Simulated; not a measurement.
# Phonon-limited resistivity of SrNiAg in the AlB2 type

The plan: relax SrNiAg in the AlB2 type, check its phonons, and, if the lattice is stable, compute its Eliashberg function and ρ(T).

Method: DFT PBEsol, scalar-relativistic, plane waves, PAW; PAW set soft_1.

This is a report of a sequence of runs, with most program output left out.

The structure was built from a prototype and need not be the compound's stable phase.

### Step 1. The starting structure

The structure is hexagonal, space group P-6m2 (No. 187). Conventional cell: a = 4.524 Å, b = 4.524 Å, c = 4.750 Å, α = 90.00°, β = 90.00°, γ = 120.00°. Sr has 6 Ni at 3.53 Å and 6 Ag at 3.53 Å nearest. Ag has 3 Ni at 2.61 Å and 6 Sr at 3.53 Å nearest. Nearest to Ni lie 3 Ag at 2.61 Å and 6 Sr at 3.53 Å. Farther neighbours are not listed.

### Step 2. Relaxing cell and atoms

Lattice constant and positions set the bands and the force constants, so the cell is relaxed first.

File input.yaml:

```yaml
crystal:
  lattice:
    - [4.52403, 0.0, 0.0]
    - [-2.26202, 3.91793, 0.0]
    - [0.0, 0.0, 4.75023]
  atoms:
    - { symbol: Sr, position: [0.0, 0.0, 0.0] }
    - { symbol: Ag, position: [0.33333333, 0.66666667, 0.5] }
    - { symbol: Ni, position: [0.66666667, 0.33333333, 0.5] }
kpoints:
  mp_grid: { grid: [9, 9, 6] }
hamiltonian:
  xc: pbesol
  pseudopotentials: { kind: paw, paw: { folder: soft_1 }, xc_functional: pbe }
scf:
  occupations: { method: gaussian, width: 0.1 }
output:
  forces: true
  stress: true
  eigenvalues: true
relax:
  adjacent_minimum: "off"
  f_tol: 0.005
  max_steps: 80
  cell: { stress_tol: 0.05 }
```

Started as:

```console
dft run input.yaml --threads 4 --pin off --max-ram 12288MiB --backend cpu --events-out ev --progress --plain --runs-dir out
```

Wall time 23 s (4 threads of Intel Xeon 6975P-C (Granite Rapids), shared host); peak memory 0.54 GiB.

This run has no spin polarisation, although Ni can carry a moment.

The steps of the relaxation:

```csv
step,energy less that of the first step (eV),largest force component (eV/Å),pressure (GPa),volume (Å³)
1,0.0000,0.0000,-7.43,84.20
2,-0.3646,0.0000,-3.75,74.29
3,-0.4479,0.0000,0.79,67.53
4,-0.4543,0.0000,0.03,68.05
5,-0.4554,0.0000,0.01,67.85
6*,-0.4526,0.0000,0.00,67.85
7,-0.4526,0.0000,0.00,67.80
8*,-0.4526,0.0000,0.00,67.80
```

Relaxation steps marked * repeat the geometry before them on a plane-wave basis chosen anew for their cell, so energy and pressure can jump there.

The run keeps the 12 symmetry operations that it works with, so distortions that break them were not tested.

```csv
"conventional cell, symmetrised",before,after,change
a (Å),4.524,4.320,-4.5 %
b (Å),4.524,4.320,-4.5 %
c (Å),4.750,4.194,-11.7 %
volume (Å³/atom),28.07,22.60,-19.5 %
```

Final coordinates:

```cif
data_structure
_symmetry_space_group_name_H-M 'P 1'
_symmetry_Int_Tables_number 1
_cell_length_a 4.3204
_cell_length_b 4.3204
_cell_length_c 4.1944
_cell_angle_alpha 90.000
_cell_angle_beta 90.000
_cell_angle_gamma 120.000
_cell_volume 67.80
loop_
_atom_site_label
_atom_site_type_symbol
_atom_site_fract_x
_atom_site_fract_y
_atom_site_fract_z
_atom_site_occupancy
Sr1 Sr 0.00000 0.00000 0.00000 1
Ag2 Ag 0.33333 0.66667 0.50000 1
Ni3 Ni 0.66667 0.33333 0.50000 1
```

Numbers from this step:

```yaml
pressure: 9.19e-4 GPa
volume_per_atom: 22.60 Å³/atom
metallic_on_mesh: yes
gap_on_the_k_mesh: 0 eV
```

The largest force is now zero by symmetry and the largest stress component 0.0015 GPa.

### Step 3. Relaxing cell and atoms

The cell moved far, so the relaxation is started again from the new cell to confirm it.

input.yaml, the sections that differ from step 2:

```yaml
crystal:
  lattice:
    - [4.3204393658, 2.7568e-06, 0.0]
    - [-2.1602220704, 3.7416088678, 0.0]
    - [0.0, 0.0, 4.1943511971]
  atoms:
    - { symbol: Sr, position: [0.0, 0.0, 0.0] }
    - { symbol: Ag, position: [0.3333333333, 0.6666666667, 0.5] }
    - { symbol: Ni, position: [0.6666666667, 0.3333333333, 0.5] }
kpoints:
  mp_grid: { grid: [9, 9, 8] }
# hamiltonian, scf, output, relax: as in step 2
```

Wall time 8.8 s (4 threads); peak memory 0.56 GiB; 33 s of CPU time.

The steps of the relaxation:

| step | energy less that of the first step (eV) | largest force component (eV/Å) | pressure (GPa) | volume (Å³) |
| --- | --- | --- | --- | --- |
| 1 | 0.0000 | 0.0000 | -0.03 | 67.80 |
| 2 | -0.0001 | 0.0000 | 0.01 | 67.72 |
| 3 | -0.0001 | 0.0000 | 0.01 | 67.72 |

The log counts 1 steps on a newly chosen plane-wave basis, not all of them marked here; energy and pressure can jump at such steps.

```csv
"conventional cell, symmetrised",before,after,change
a (Å),4.320,4.322,+0.0 %
b (Å),4.320,4.322,+0.0 %
c (Å),4.194,4.187,-0.2 %
volume (Å³/atom),22.60,22.57,-0.1 %
```

The relaxed structure:

```cif
data_structure
_symmetry_space_group_name_H-M 'P 1'
_symmetry_Int_Tables_number 1
_cell_length_a 4.3218
_cell_length_b 4.3218
_cell_length_c 4.1866
_cell_angle_alpha 90.000
_cell_angle_beta 90.000
_cell_angle_gamma 120.000
_cell_volume 67.72
loop_
_atom_site_label
_atom_site_type_symbol
_atom_site_fract_x
_atom_site_fract_y
_atom_site_fract_z
_atom_site_occupancy
Sr1 Sr 0.00000 0.00000 0.00000 1
Ag2 Ag 0.33333 0.66667 0.50000 1
Ni3 Ni 0.66667 0.33333 0.50000 1
```

This step gave:

- pressure: 0.01434 GPa
- volume per atom: 22.57 Å³/atom

The largest force is now zero by symmetry and the largest stress component 0.034 GPa.

### Step 4. Relaxing tightly for phonons

No force is left; the cell is relaxed once more with another smearing and tight thresholds.

input.yaml, the sections that differ from step 3:

```yaml
crystal:
  lattice:
    - [4.3217925377, 2.7577e-06, 0.0]
    - [-2.1608986571, 3.7427807487, 0.0]
    - [0.0, 0.0, 4.186555675]
  atoms:
    - { symbol: Sr, position: [0.0, 0.0, 0.0] }
    - { symbol: Ag, position: [0.3333333333, 0.6666666667, 0.5] }
    - { symbol: Ni, position: [0.6666666667, 0.3333333333, 0.5] }
kpoints:
  mp_grid: { grid: [9, 9, 6] }
scf:
  occupations: { method: methfessel_paxton, width: 0.2 }
relax:
  adjacent_minimum: "off"
  f_tol: 0.001
  max_steps: 60
  cell: { stress_tol: 0.01 }
# hamiltonian, output: as in step 3
```

It took 11 s on 4 threads; peak memory 0.54 GiB; 39 s of CPU time.

The steps of the relaxation:

```
step  energy less that of the first step (eV)  largest force component (eV/Å)  pressure (GPa)  volume (Å³)
   1                                   0.0000                          0.0000            0.03        67.72
   2                                   0.0000                          0.0000           -0.01        67.79
   3                                   0.0000                          0.0000            0.03        67.78
   4                                   0.0000                          0.0000            0.00        67.81
   5                                  -0.0001                          0.0000            0.00        67.81
```

The log counts 1 steps on a newly chosen plane-wave basis, not all of them marked here; energy and pressure can jump at such steps.

| conventional cell, symmetrised | before | after | change |
| --- | --- | --- | --- |
| a (Å) | 4.322 | 4.319 | -0.1 % |
| b (Å) | 4.322 | 4.319 | -0.1 % |
| c (Å) | 4.187 | 4.197 | +0.2 % |
| volume (Å³/atom) | 22.57 | 22.60 | +0.1 % |

Final coordinates:

```xyz
3
Lattice="4.3192 0.0000 0.0000 -2.1596 3.7405 0.0000 0.0000 0.0000 4.1969" Properties=species:S:1:pos:R:3 pbc="T T T"
Sr    0.0000    0.0000    0.0000
Ag    0.0000    2.4937    2.0985
Ni    2.1596    1.2468    2.0985
```

This step gave:

```yaml
pressure: -0.002303 GPa
volume_per_atom: 22.60 Å³/atom
```

The largest force is now zero by symmetry and the largest stress component 0.0025 GPa, small enough for phonons.

### Step 5. Phonons: q 2×2×2, k 4×4×4

Couplings are defined for a stable lattice alone, so phonons come first.

File input.yaml:

```yaml
crystal:
  lattice:
    - [4.3191932547, 2.756e-06, 0.0]
    - [-2.1595990141, 3.7405297044, 0.0]
    - [0.0, 0.0, 4.1969371828]
  atoms:
    - { symbol: Sr, position: [0.0, 0.0, 0.0] }
    - { symbol: Ag, position: [0.3333333333, 0.6666666667, 0.5] }
    - { symbol: Ni, position: [0.6666666667, 0.3333333333, 0.5] }
kpoints:
  mp_grid: { grid: [4, 4, 4] }
hamiltonian:
  xc: pbesol
  pseudopotentials: { kind: paw, paw: { folder: soft_1 }, xc_functional: pbe }
scf:
  occupations: { method: methfessel_paxton, width: 0.2 }
output:
  eigenvalues: true
phonons:
  method: dfpt
  qmesh: [2, 2, 2]
  temperatures: { t_max: 1000, t_step: 50 }
  qpath:
    path:
      - [[0.0, 0.0, 0.0], [0.5, 0.0, 0.0], [0.33333333, 0.33333333, 0.0], [0.0, 0.0, 0.0], [0.0, 0.0, 0.5], [0.5, 0.0, 0.5], [0.33333333, 0.33333333, 0.5], [0.0, 0.0, 0.5]]
      - [[0.5, 0.0, 0.5], [0.5, 0.0, 0.0]]
      - [[0.33333333, 0.33333333, 0.5], [0.33333333, 0.33333333, 0.0]]
    npoints: 10
```

It took 27 s on 4 threads; peak memory 0.63 GiB.

Numbers from this step:

| Item | Value |
| --- | --- |
| zero point energy | 0.06389 eV/cell |
| share of imaginary modes in the plain interpolation between solved wavevectors | 0 |
| highest frequency, solved or plainly interpolated | 210.7 cm⁻¹ |
| Debye temperature (second moment) | 233 K |

Solved on the 2×2×2 mesh alone; all other wavevectors are interpolated. Phonon branches along the path, in cm⁻¹:

| point | branch 1 | branch 2 | branch 3 | branch 4 | branch 5 | branch 6 | branch 7 | branch 8 | branch 9 |
| --- | --- | --- | --- | --- | --- | --- | --- | --- | --- |
| Γ | 0 | 0 | 0 | 108 | 108 | 108 | 130 | 202 | 202 |
| halfway | 37 | 41 | 83 | 101 | 102 | 114 | 126 | 195 | 206 |
| M | 52 | 77 | 83 | 94 | 114 | 120 | 135 | 178 | 210 |
| halfway | 61 | 80 | 85 | 95 | 112 | 116 | 140 | 176 | 209 |
| K | 69 | 85 | 88 | 96 | 108 | 109 | 147 | 171 | 208 |
| halfway | 45 | 48 | 88 | 100 | 106 | 114 | 124 | 192 | 207 |
| Γ | 0 | 0 | 0 | 108 | 108 | 108 | 130 | 202 | 202 |
| halfway | 38 | 38 | 55 | 100 | 101 | 101 | 127 | 201 | 201 |
| A | 63 | 63 | 83 | 88 | 88 | 92 | 119 | 200 | 200 |
| halfway | 56 | 63 | 83 | 86 | 92 | 112 | 128 | 193 | 204 |
| L | 38 | 63 | 80 | 96 | 105 | 123 | 138 | 180 | 208 |
| halfway | 41 | 63 | 72 | 102 | 113 | 122 | 139 | 176 | 210 |
| H | 45 | 62 | 65 | 107 | 121 | 122 | 138 | 170 | 211 |
| halfway | 53 | 63 | 81 | 89 | 96 | 114 | 130 | 190 | 206 |
| A | 63 | 63 | 83 | 88 | 88 | 92 | 119 | 200 | 200 |
| jump to L | 38 | 63 | 80 | 96 | 105 | 123 | 138 | 180 | 208 |
| halfway | 58 | 61 | 80 | 95 | 112 | 120 | 137 | 179 | 209 |
| M | 52 | 77 | 83 | 94 | 114 | 120 | 135 | 178 | 210 |
| jump to H | 45 | 62 | 65 | 107 | 121 | 122 | 138 | 170 | 211 |
| halfway | 65 | 65 | 76 | 102 | 116 | 117 | 143 | 171 | 210 |
| K | 69 | 85 | 88 | 96 | 108 | 109 | 147 | 171 | 208 |

Lowest modes at the softest wavevector of the mesh. The modes at q = (0.500, 0.000, 0.500) (shares of kinetic energy by element, %):

| mode | frequency (cm⁻¹) | Sr % | Ag % | Ni % |
| --- | --- | --- | --- | --- |
| 1 | 38.3 | 29 | 49 | 22 |
| 2 | 63.3 | 0 | 65 | 35 |
| 3 | 80.5 | 2 | 22 | 76 |
| 4 | 96.0 | 100 | 0 | 0 |
| 5 | 105.2 | 66 | 33 | 1 |
| 6 | 122.7 | 69 | 28 | 2 |

Displacements in mode 1 (38.3 cm⁻¹), the largest set to 1, in the home cell:
```
Sr1 -0.73 -0.42  0.00
Ag2  0.00  0.00 -1.00
Ni3  0.00  0.00 -0.90
```

Displacements in mode 2 (63.3 cm⁻¹), the largest set to 1, in the home cell:
```
Sr1  0.00  0.00  0.00
Ag2  0.58 -1.00  0.00
Ni3  0.57 -0.99  0.00
```

Among the solved wavevectors the lowest mode, translations apart, is 38.3 cm⁻¹, so these are real on this k mesh.

### Step 6. Electron–phonon run: q 2×2×2, k 4×4×4, scattering 8×8×8

The cheapest meshes give a first estimate and the cost of a run.

Edit input.yaml of step 5 so:

```diff
@@ -28 +28,6 @@
     npoints: 10
+  electrical_resistivity:
+    mesh: [8, 8, 8]
+    temperatures: [20.0, 50.0, 77.0, 100.0, 150.0, 200.0, 300.0, 400.0, 600.0, 800.0]
+  superconductivity: { mesh: [8, 8, 8], eliashberg_equations: false }
+  electron_occupations: "off"
```

Run time: 46 s. Hardware: 4 threads; peak memory 0.9 GiB; 2.7 min of CPU time.

This step gave:

| Quantity | Value |
| --- | --- |
| resistivity at 300 K | 12.28 μΩ cm, mean of the axes |
| coupling constant λ | 0.1173 |
| density of states at the Fermi level | 0.8122 states/eV a spin and cell |
| log mean phonon energy ħω_log | 11.24 meV |
| transport coupling constant λ_tr | 0.1209, 0.1209, 0.1827 (xx, yy, zz) |
| Drude plasma energy | 4.431, 4.431, 2.998 eV (xx, yy, zz) |
| resistivity times mean free path | 12.74, 12.74, 36.01 × 10⁻¹⁶ Ω m² (xx, yy, zz) |
| second-moment phonon energy ħω₂ | 14.54 meV |

The Eliashberg function α²F has structure finer than the step of the table below, so its rows give means over 1 meV, whole bins alone (the curve runs from 0.102 to 26.0 meV). Peaks (meV: height): α²F 7.6: 0.0547, 10.1: 0.0793, 11.9: 0.0668, 22.1: 0.099, 25.8: 0.235; α²F tr 7.6: 0.0676, 10.1: 0.119, 11.9: 0.0974, 16.0: 0.0442, 22.1: 0.104, 25.8: 0.293.

Table of Eliashberg function α²F by phonon energy; means over each step:

```
phonon energy (meV)      α²F   α²F tr
                  1        0        0
                  2   1.6e-4   1.2e-4
                  3  0.00103   8.4e-4
                  4  0.00235  0.00214
                  5   0.0116   0.0125
                  6   0.0429   0.0494
                  7   0.0313   0.0387
                  8   0.0298   0.0342
                  9   0.0264   0.0333
                 10   0.0619   0.0915
                 11   0.0506   0.0866
                 12   0.0432   0.0632
                 13   0.0350   0.0382
                 14   0.0394   0.0451
                 15   0.0183   0.0235
                 16   0.0255   0.0314
                 17   0.0217   0.0249
                 18   7.9e-4   8.7e-4
                 19        0        0
                 20        0        0
                 21  0.00209  0.00219
                 22   0.0518   0.0534
                 23   0.0529   0.0470
                 24   0.0481   0.0339
                 25   0.0604   0.0383
```

Some states were left unconverged by the eigensolver. By its own test the run is not converged in the mesh. λ = 0.117 and 12.3 μΩ cm at 300 K. The run's own test puts 40 % between its two finest meshes on the component of the resistivity at 300 K that moves most, so it is not converged. By the run's own test λ moves by 13 % between its two finest scattering meshes.

### Step 7. Electron–phonon run: q 3×3×2, k 6×6×6, scattering 8×8×8

The next rung changes the q mesh, which sets the reach of the force constants and couplings; the k mesh of the density and its response; the phonon self-energy between the q points, now taken in.

Edit input.yaml of step 6 so:

```diff
@@ -10,3 +10,3 @@
 kpoints:
-  mp_grid: { grid: [4, 4, 4] }
+  mp_grid: { grid: [6, 6, 6] }
 hamiltonian:
@@ -20,3 +20,3 @@
   method: dfpt
-  qmesh: [2, 2, 2]
+  qmesh: [3, 3, 2]
   temperatures: { t_max: 1000, t_step: 50 }
@@ -31,3 +31,2 @@
     temperatures: [20.0, 50.0, 77.0, 100.0, 150.0, 200.0, 300.0, 400.0, 600.0, 800.0]
-  superconductivity: { mesh: [8, 8, 8], eliashberg_equations: false }
-  electron_occupations: "off"
+  superconductivity: { mesh: [8, 8, 8] }
```

Elapsed: 5.3 min, on 4 threads; peak memory 4.9 GiB.

This step gave:

* zero point energy: 0.06502 eV/cell
* highest frequency, solved or plainly interpolated: 219.7 cm⁻¹
* Debye temperature (second moment): 238 K
* resistivity at 300 K: 11.24 μΩ cm, mean of the axes
* coupling constant λ: 0.1117
* density of states at the Fermi level: 0.8312 states/eV a spin and cell
* log mean phonon energy ħω_log: 11.67 meV
* transport coupling constant λ_tr: 0.1164, 0.1164, 0.1731 (xx, yy, zz)
* Drude plasma energy: 4.448, 4.448, 3.079 eV (xx, yy, zz)
* resistivity times mean free path: 12.56, 12.56, 34.69 × 10⁻¹⁶ Ω m² (xx, yy, zz)
* second-moment phonon energy ħω₂: 15.03 meV

Some states were left unconverged by the eigensolver. By its own test the run is not converged in the mesh. λ = 0.112 and 11.2 μΩ cm at 300 K, against 0.117 and 12.3 in the run with q 2×2×2, k 4×4×4, scattering 8×8×8 (-4.8 % and -8.5 %). The run's own test puts 32 % between its two finest meshes on the component of the resistivity at 300 K that moves most, more than that change; on the next coarser mesh the mean ρ changes by -11.7 % between the two runs, against -8.5 % on the finest. By the run's own test λ moves by 11 % between its two finest scattering meshes.

### Step 8. Electron–phonon run: scattering mesh 18×18×12

The next rung changes the scattering mesh, which samples the Fermi surface.

Edit input.yaml of step 7 so:

```diff
@@ -29,4 +29,4 @@
   electrical_resistivity:
-    mesh: [8, 8, 8]
+    mesh: [18, 18, 12]
     temperatures: [20.0, 50.0, 77.0, 100.0, 150.0, 200.0, 300.0, 400.0, 600.0, 800.0]
-  superconductivity: { mesh: [8, 8, 8] }
+  superconductivity: { mesh: [18, 18, 12] }
```

It took 6 min on 4 threads; peak memory 4.3 GiB; 23 min of CPU time.

Numbers from this step:

* resistivity at 300 K: 10.39 μΩ cm, mean of the axes
* coupling constant λ: 0.1127
* density of states at the Fermi level: 0.7923 states/eV a spin and cell
* log mean phonon energy ħω_log: 11.45 meV
* transport coupling constant λ_tr: 0.1098, 0.1098, 0.152 (xx, yy, zz)
* Drude plasma energy: 4.537, 4.537, 3.039 eV (xx, yy, zz)
* resistivity times mean free path: 12.26, 12.26, 34.05 × 10⁻¹⁶ Ω m² (xx, yy, zz)
* second-moment phonon energy ħω₂: 14.81 meV

The Eliashberg function α²F has structure finer than the step of the table below, so its rows give means over 1 meV, whole bins alone (the curve runs from 0.106 to 27.1 meV). Peaks (meV: height): α²F 6.7: 0.0544, 10.3: 0.0726, 16.2: 0.0508, 22.6: 0.0746, 26.8: 0.272; α²F tr 6.7: 0.0623, 10.5: 0.0995, 22.6: 0.0757, 26.8: 0.337.

Eliashberg function α²F against phonon energy; means over each step:

| phonon energy (meV) | α²F | α²F tr |
| --- | --- | --- |
| 1 | 2.3e-5 | 0 |
| 2 | 3.3e-4 | 1.3e-4 |
| 3 | 9.7e-4 | 5.5e-4 |
| 4 | 0.00172 | 0.00137 |
| 5 | 0.00422 | 0.00403 |
| 6 | 0.0320 | 0.0333 |
| 7 | 0.0493 | 0.0517 |
| 8 | 0.0297 | 0.0314 |
| 9 | 0.0267 | 0.0301 |
| 10 | 0.0524 | 0.0661 |
| 11 | 0.0564 | 0.0844 |
| 12 | 0.0451 | 0.0614 |
| 13 | 0.0353 | 0.0410 |
| 14 | 0.0365 | 0.0405 |
| 15 | 0.0146 | 0.0171 |
| 16 | 0.0271 | 0.0206 |
| 17 | 0.0232 | 0.0239 |
| 18 | 0.00269 | 0.00282 |
| 19 | 4.2e-5 | 6.2e-5 |
| 20 | 0 | 0 |
| 21 | 9.0e-6 | 9.0e-6 |
| 22 | 0.0141 | 0.0143 |
| 23 | 0.0529 | 0.0501 |
| 24 | 0.0322 | 0.0244 |
| 25 | 0.0358 | 0.0253 |
| 26 | 0.0429 | 0.0244 |

Some states were left unconverged by the eigensolver. By its own test the run is not converged in the mesh. λ = 0.113 and 10.4 μΩ cm at 300 K, against 0.112 and 11.2 in the run with q 3×3×2, k 6×6×6, scattering 8×8×8 (+0.9 % and -7.6 %).

[end of part 1 of 2]

[Logs are printed without paths, hosts, clocks, repeated set-up lines and the standing remarks that a program may print on its own settings, such as how far it seeks lower states.]

[Hosts, paths, dates, database ids (printed as entryN), source tags and the programs' standing remarks are cut or masked in the printed files.]
